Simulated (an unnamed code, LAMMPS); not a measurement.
# Molecular dynamics of liquid mixture of sulfolane and H2O at 340 K (192 atoms), part 3 of 3

Wanted: a short trajectory of liquid mixture of sulfolane and H2O at 340 K (192 atoms) with its pair distributions.

unnamed code; Kohn-Sham DFT, PBE+D4, PAW (set soft_2), plane waves.

The cell: 28 O, 12 S, 48 C and 104 H. The network of contacts between molecules at the start is that of the classical potential that made the cell. The density was typed from a rule of thumb and may lie off the real one at this temperature. The Brillouin zone is sampled at Γ only, in a cell whose shortest periodic width is 13 Å.

So far, density (g/cm³): step 5 (distances and neighbours late in the run) 1.21.

### 6. Single point at the last frame

The last frame is solved again with fuller output, to read the electronic structure of a thermally displaced geometry.

input.yaml reads:

```yaml
crystal:
  lattice:
    - [12.77814, 0.0, 0.0]
    - [0.0, 12.77814, 0.0]
    - [0.0, 0.0, 12.77814]
  atoms:
    - { symbol: O, position: [0.62995, 0.4316, 0.91256] }
    - { symbol: S, position: [0.73745, 0.4019, 0.92796] }
    - { symbol: O, position: [0.81584, 0.39648, 0.84398] }
    - { symbol: C, position: [0.7366, 0.28266, 0.00288] }
    - { symbol: C, position: [0.74759, 0.31278, 0.11379] }
    - { symbol: C, position: [0.73452, 0.43504, 0.1229] }
    - { symbol: C, position: [0.78228, 0.48419, 0.02684] }
    - { symbol: H, position: [0.66492, 0.24435, 0.9818] }
    - { symbol: H, position: [0.80639, 0.24732, 0.97301] }
    - { symbol: H, position: [0.83333, 0.29709, 0.13264] }
    - { symbol: H, position: [0.70304, 0.27752, 0.17263] }
    - { symbol: H, position: [0.64897, 0.4409, 0.11851] }
    - { symbol: H, position: [0.76165, 0.46937, 0.19888] }
    - { symbol: H, position: [0.8701, 0.47446, 0.03304] }
    - { symbol: H, position: [0.76098, 0.56466, 0.00313] }
    - { symbol: O, position: [0.33557, 0.74975, 0.27834] }
    - { symbol: S, position: [0.33762, 0.84884, 0.33589] }
    - { symbol: O, position: [0.28508, 0.94367, 0.309] }
    - { symbol: C, position: [0.47683, 0.86058, 0.35234] }
    - { symbol: C, position: [0.47804, 0.88777, 0.47038] }
    - { symbol: C, position: [0.41201, 0.80584, 0.52572] }
    - { symbol: C, position: [0.3049, 0.81376, 0.47199] }
    - { symbol: H, position: [0.51834, 0.78983, 0.33956] }
    - { symbol: H, position: [0.49969, 0.92448, 0.29546] }
    - { symbol: H, position: [0.4528, 0.9658, 0.48712] }
    - { symbol: H, position: [0.55898, 0.89401, 0.49892] }
    - { symbol: H, position: [0.43458, 0.72384, 0.5172] }
    - { symbol: H, position: [0.40602, 0.82498, 0.61033] }
    - { symbol: H, position: [0.25442, 0.87642, 0.50145] }
    - { symbol: H, position: [0.25683, 0.74195, 0.46426] }
    - { symbol: O, position: [0.85658, 0.90453, 0.52801] }
    - { symbol: S, position: [0.91622, 0.99611, 0.55781] }
    [... 154 atom lines left out ...]
    - { symbol: O, position: [0.39167, 0.29479, 0.95236] }
    - { symbol: H, position: [0.45536, 0.27285, 0.91783] }
    - { symbol: H, position: [0.38921, 0.35576, 0.90738] }
    - { symbol: O, position: [0.21232, 0.78242, 0.72098] }
    - { symbol: H, position: [0.24061, 0.71457, 0.74474] }
    - { symbol: H, position: [0.17928, 0.80359, 0.78419] }
kpoints:
  mp_grid: { grid: [1, 1, 1] }
hamiltonian:
  xc: pbe
  dispersion: d4
scf:
  occupations: { method: fixed }
output:
  forces: true
  stress: true
  populations: true
  dos:
    method: { smearing: { sigma: 0.15 } }
    de: 0.1
    projected: { site_lists: { C: [C], H: [H], O: [O], S: [S] } }
  eigenvalues: true
  write_density: true
  write_potential: true
  volumetric_format: npy
  elf: true
```

On the command line:

```sh
dft run input.yaml --threads 4 --pin off --max-ram 8192MiB --backend cpu --events-out ev --progress --plain --runs-dir out
```

Numbers of over 12 decimals in the logs are rounded to 6 here.

The program printed:

```text
[...]
Crystal: 192 atoms, lattice volume = 2086.426 Å³
Basis set: ecut = 420 eV, 40651 PW (Γ), exchange–correlation on 180×180×180 points (8 copies of the dense FFT grid, shifted against one another)
Bands: 460, of which v1, the nominal top of the filled ones, is band 268 counted from 1 (267 counted from 0)
Symmetry: 1 space group operations
[...]
k-points: 1
[...]
SCF iter   1: F=—  HF=-40413.003336 eV  |F-HF|=—  |Δ(HF+E_count)|=         —  Δρ=6.93e-3  dr2=1.27e0  ethr=1.77e-3  ⟨swp⟩=5.0  Hψ=1727  notcnv=0  defer=190
[...]
SCF iter  11: F=-40412.642765 eV  HF=-40412.642765 eV  |F-HF|=7.57e-9  |Δ(HF+E_count)|=   2.42e-8  Δρ=1.07e-6  dr2=2.43e-8  ethr=1.87e-11  ⟨swp⟩=23.0  Hψ=4509  notcnv=0
SCF 1 converged in 11 iterations: F = -40412.642765 eV  dr2 = 2.43e-8
[...]
WARN: The input density's exchange-correlation potential varies sharply where the density is thin. Do not read a vacuum level from v_tot or v_xc, or from such a field of the output density. On a cell that repeats whose density bears no net charge and no dipole along the vacuum's axis use v_es (v_loc + v_h of the components); [...]
SCF converged after 11 iterations
Free energy (F): -40412.642765 eV
[...]
Internal energy: -40412.642765 eV  (E = F + TS)
E sigma→0 (E₀):  -40412.642765 eV
Fermi energy:    -0.743365 eV
[...]
--- Forces (eV/Å), atoms counted from 1 ---
  atom   1  O     -1.50945425     0.55568600    -0.97457488
  atom   2  S      1.29832707    -0.48853749    -0.09092455
  atom   3  O     -0.95664302    -0.07363353    -0.11415743
  atom   4  C     -0.12638202     0.29324250    -0.89735708
  atom   5  C      3.77197976     2.20930541     0.69332669
  atom   6  C     -1.03819974    -0.33307735     0.73693827
  atom   7  C      1.64866992     0.19678868     0.92061041
  atom   8  H     -0.43564740    -0.61625132    -0.33362358
  atom   9  H      0.32484821    -1.10289589    -0.22541488
  atom  10  H     -1.07159571     0.00522277     0.17441400
  atom  11  H     -1.10808749    -1.06115119     0.82366857
  atom  12  H     -0.17477369     0.73255502     0.23713712
  atom  13  H     -0.20877160    -0.47505707    -0.70529091
  atom  14  H     -0.85433993     0.41100683    -0.29505097
[...]
atom 191  H      0.02633074     0.27245084    -0.64738253
  atom 192  H     -0.50682999     0.88324121     0.99798917
  max |Σ_I F_I| component: 7.62e-5 eV/Å
--- Stress (GPa, compression-positive) ---
        0.563054      -0.131997      -0.663725
       -0.131997       1.119803      -0.483061
       -0.663725      -0.483061       1.341386
  P = ⅓ Tr σ = 1.0081 GPa (10.081 kbar)
--- Band table (eV) ---
[...]
--- Löwdin populations: 192 sites ---
  site symbol       q [e]
     0      O      6.7594
     1      S      3.8989
     2      O      6.7504
[...]
191      H      0.6038
  spilling = 0.017910 (of n_electrons = 536.000000)
```

The job ended after 50 s (4 threads of Arm Neoverse V2, shared host; peak memory 2.9 GiB).

The program notes that the exchange-correlation potential is rough where the density is thin.

Read from the output:

* free energy: -40412.6428 eV
* free energy per atom: -210.4825 eV/atom
* SCF cycles: 11
* pressure: 1.008 GPa
* r.m.s. force component: 0.9358 eV/Å
* longest force: 4.426 eV/Å
* Fermi energy: -0.7434 eV
* gap (highest filled to lowest empty level): 5.079 eV
* spilling of the projection: 0.01791

Neighbours are counted within 1.34 Å (H-C), 1.21 Å (H-O), 1.85 Å (C-C), 2.21 Å (C-S), 1.93 Å (O-S), the cutoffs taken from the dynamics.

Length of the force by element and coordination:

```tsv
element	coordination	atoms	mean length of the force (eV/Å)	spread	least	most
C	all	48	1.99	0.879	0.492	4.43
H	all	104	1.03	0.553	0.198	3.78
O	all	28	1.34	0.692	0.449	2.81
O	1	24	1.35	0.648	0.449	2.81
O	2	4	1.26	0.909	0.539	2.78
S	all	12	2.27	0.906	0.935	4.01
```

Löwdin charges by element and coordination (they lack the spilled electrons, 0.050 e an atom on average):

```tsv
element	coordination	atoms	mean charge (e)	spread	least	most
C	all	48	-0.360	0.0935	-0.483	-0.239
H	all	104	0.221	0.0534	0.151	0.401
O	all	28	-0.748	0.0148	-0.771	-0.714
O	1	24	-0.751	0.0129	-0.771	-0.727
O	2	4	-0.730	0.0116	-0.745	-0.714
S	all	12	2.07	0.0319	2.02	2.11
```

Density of states as counts of states in windows of 1 eV (from the Fermi level), total and the larger projections:

```tsv
from (eV)	to (eV)	total	C p	O p	H s	S p	C s
-14	-13	0.0	0.0	0.0	0.0	0.0	0.0
-13	-12	23.4	2.3	0.1	5.0	2.3	13.2
-12	-11	19.3	3.5	0.4	3.1	1.5	6.8
-11	-10	5.3	0.9	0.1	0.8	0.4	1.9
-10	-9	0.2	0.1	0.0	0.1	0.0	0.1
-9	-8	38.7	10.7	2.5	9.1	2.6	9.5
-8	-7	9.7	2.5	1.2	2.1	0.2	1.6
-7	-6	39.3	16.2	8.7	6.4	4.0	0.5
-6	-5	42.8	15.6	11.4	7.2	4.5	0.7
-5	-4	63.4	24.8	17.4	10.0	6.5	0.9
-4	-3	44.9	24.8	8.0	9.5	0.8	0.3
-3	-2	59.1	31.3	13.1	12.3	0.3	0.5
-2	-1	65.4	12.9	42.3	7.1	0.4	0.3
-1	0	42.5	9.6	28.7	2.2	0.4	0.4
0	1	2.1	0.7	1.3	0.1	0.0	0.0
1	4	0.0	0.0	0.0	0.0	0.0	0.0
4	5	0.4	0.0	0.0	0.1	0.1	0.0
```

With fixed occupations the program's Fermi level is the highest filled level; weight inside the gap is the broadening of levels at its edges.

Between -23 and -14 eV lie 80 more states.

The levels nearest the highest filled one (over half full), pooled over k-points and spins:

```tsv
level less the highest filled one (eV)	occupation
-0.302	2
-0.254	2
-0.194	2
-0.155	2
-0.077	2
0	2
5.08	0
5.16	0
5.31	0
5.56	0
5.60	0
5.63	0
```

Valence density in the ac plane at fractional y = 0.283, with atoms of C and H and S and O within 0.2 Å of it. It is the smooth field of the valence electrons, not physical close to the nuclei.

Ten steps, logarithmic in the rise over the least value, from '0' (0.0 e/Å³) to '9' (5.3 e/Å³), each cell a mean:
```
000000000013699863100024667765310000
000000000013699875200012344443210000
000000000001356554110000111111100000
100000000000112111111100000011000000
111110000011111000112110000000000000
123432100011111000011111000000000000
346764100001111000001121100000000001
445653110000000000001121100000000013
333321111000000000011111111000000012
111001111000000000001112332110000001
000000000000000000000124553210000000
000000000011110001111013442100000000
000000001234443223432101110000000000
000000001356665445543100000000000000
000000001356556555542100000000000100
000000001356665556543100000000000100
000000002456653356765310000000000000
000000013577754467776421000000000000
000000013567666666554311233211100000
000000012344457765321112576544321000
000000000011246763100002577766641000
000000000000124432000001357765531000
000001000000122210000002467754210000
000000000001356531000024577765310000
```
Columns run along a (12.8 Å), rows up along c (12.8 Å). Atoms in or near the plane, at fractional coordinates: C at (0.74, 0.00), H at (0.83, 0.13), H at (0.70, 0.17), H at (0.10, 0.71), S at (0.34, 0.39), C at (0.51, 0.28), C at (0.31, 0.25), O at (0.39, 0.95), H at (0.46, 0.92).

ELF in the ac plane at fractional y = 0.283, with atoms of C and H and S and O within 0.2 Å of it. It is the smooth field of the valence electrons, not physical close to the nuclei.

Values in units of 1e-1, 13 rows by 16 columns, each cell a mean:
```
0.4 0.1 0.1 0.0 2.2 8.2 7.0 8.0 1.8 0.9 6.4 5.4 6.3 6.4 0.6 0.2
0.4 0.1 0.0 0.0 0.5 3.5 4.6 5.3 1.1 0.7 0.2 0.6 0.7 0.7 0.1 0.4
0.8 2.4 1.5 0.1 0.5 0.4 0.4 0.2 2.1 1.8 0.2 0.1 1.2 1.8 0.2 0.6
4.8 9.5 7.0 0.2 0.3 0.3 0.6 0.1 0.3 0.8 2.0 0.3 0.1 0.1 0.4 3.1
6.9 4.9 2.1 3.0 0.7 0.1 0.3 0.1 0.2 0.4 0.5 1.0 0.8 0.2 1.2 8.9
1.6 0.2 0.8 3.3 0.5 0.1 0.1 0.1 0.2 0.3 6.1 8.2 2.1 0.2 0.1 1.8
0.1 0.1 0.0 0.4 1.1 2.1 1.3 2.5 6.1 1.5 5.2 6.5 0.8 0.1 0.0 0.0
0.1 0.1 0.0 0.9 3.9 3.0 5.8 5.9 7.9 2.6 0.1 0.2 0.0 0.4 3.5 1.0
0.0 0.1 0.0 0.6 5.2 7.1 4.3 5.9 5.6 1.8 0.2 0.1 0.0 1.0 6.8 2.4
0.0 0.1 0.1 2.7 5.4 5.5 4.6 6.6 4.3 5.6 0.9 2.6 0.8 0.5 0.3 0.1
0.0 0.0 0.1 1.6 4.1 5.1 7.2 7.1 2.7 1.5 5.1 9.8 6.1 8.3 6.3 0.2
0.0 1.9 4.6 0.8 0.2 1.6 7.8 7.2 0.9 0.1 3.4 7.4 6.7 8.9 7.4 0.4
0.1 1.3 3.8 0.9 0.5 3.8 4.9 2.4 0.2 1.1 5.5 6.0 6.1 3.4 0.3 0.0
```
Columns run along a (12.8 Å), rows up along c (12.8 Å). Atoms in or near the plane, at fractional coordinates: C at (0.74, 0.00), H at (0.83, 0.13), H at (0.70, 0.17), H at (0.10, 0.71), S at (0.34, 0.39), C at (0.51, 0.28), C at (0.31, 0.25), O at (0.39, 0.95), H at (0.46, 0.92).

Mean Löwdin charges: C -0.36, H +0.22, O -0.75, S +2.07 e (they miss 1.8 % of the electrons, so they add up to more than the cell's charge). The largest share in the top eV of filled states is O p (69 % of the projected weight), and in the lowest eV of empty states H s (36 % of the projected weight).

A closer look about C5, which bears the longest force: 14 atoms, nearest first, numbered in the order of the input, with positions taken from that point.

```tsv
atom	x	y	z	distance (Å)	bonds	Löwdin charge (e)	Fx	Fy	Fz (eV/Å)
C5	0.00	0.00	0.00	0.00	4	-0.26	3.77	2.21	0.69
H11	-0.57	-0.45	0.75	1.05	1	0.22	-1.11	-1.06	0.82
H10	1.10	-0.20	0.24	1.14	1	0.18	-1.07	0.01	0.17
C4	-0.14	-0.38	-1.42	1.48	4	-0.46	-0.13	0.29	-0.90
C6	-0.17	1.56	0.12	1.58	4	-0.27	-1.04	-0.33	0.74
H12	-1.26	1.64	0.06	2.07	1	0.18	-0.17	0.73	0.24
H9	0.75	-0.84	-1.80	2.12	1	0.23	0.32	-1.10	-0.23
H8	-1.06	-0.87	-1.69	2.17	1	0.24	-0.44	-0.62	-0.33
H13	0.18	2.00	1.09	2.28	1	0.20	-0.21	-0.48	-0.71
C7	0.44	2.19	-1.11	2.50	4	-0.46	1.65	0.20	0.92
S2	-0.13	1.14	-2.37	2.64	4	2.10	1.30	-0.49	-0.09
H14	1.57	2.07	-1.03	2.79	1	0.20	-0.85	0.41	-0.30
H130	-2.19	-1.21	1.74	3.05	1	0.19	-0.38	0.69	0.32
O151	0.92	-3.00	0.10	3.13	1	-0.76	0.43	0.21	0.35
```

The column of bonds counts only the pairs H-C within 1.34 Å, H-O within 1.21 Å, C-C within 1.85 Å, C-S within 2.21 Å, O-S within 1.93 Å; other neighbours, such as metal atoms beside each other in a compound, aren't counted, and periodic images can show an atom twice.

### 7. Results

```yaml
mean_temperature_second_half: 372.4 K
temperature_swing_second_half: 15.98 K
slope_of_the_conserved_energy_against_time_by_least_squares: -0.1323 meV/atom/ps
free_energy_per_atom: -210.4825 eV/atom
pressure: 1.008 GPa
r_m_s_force_component: 0.9358 eV/Å
spacing_of_highest_filled_and_lowest_empty_level: 5.079 eV
wall_time_of_the_3_dft_runs: 42 min
```

**Reading.** Over the second half of 90 fs the temperature averages 372 K with swings of 16 K r.m.s. The conserved energy stays within 0.12 meV/atom, peak to peak. The run spans 0.09 ps, too short for its means to be equilibrium values. With the cutoffs above, all C atoms have 4, all H atoms have 1, 86 % of O atoms have 1 and all S atoms have 4 bonded neighbours. The highest filled and lowest empty levels differ by 5.08 eV (at Γ alone); a semilocal functional tends to put such gaps too low. In a disordered cell it changes from sample to sample and from frame to frame.

Caveats: The network of contacts between molecules at the start is that of the classical potential that made the cell; DFT moved the atoms only locally, and no bond changed. The pressure of a single frame lacks the kinetic term, about 0.47 GPa here.

[Logs are printed without paths, hosts, clocks, repeated set-up lines and the standing remarks that a program may print on its own settings, such as how far it seeks lower states.]

[Hosts, paths, dates, database ids (printed as entryN), source tags and the programs' standing remarks are cut or masked in the printed files.]
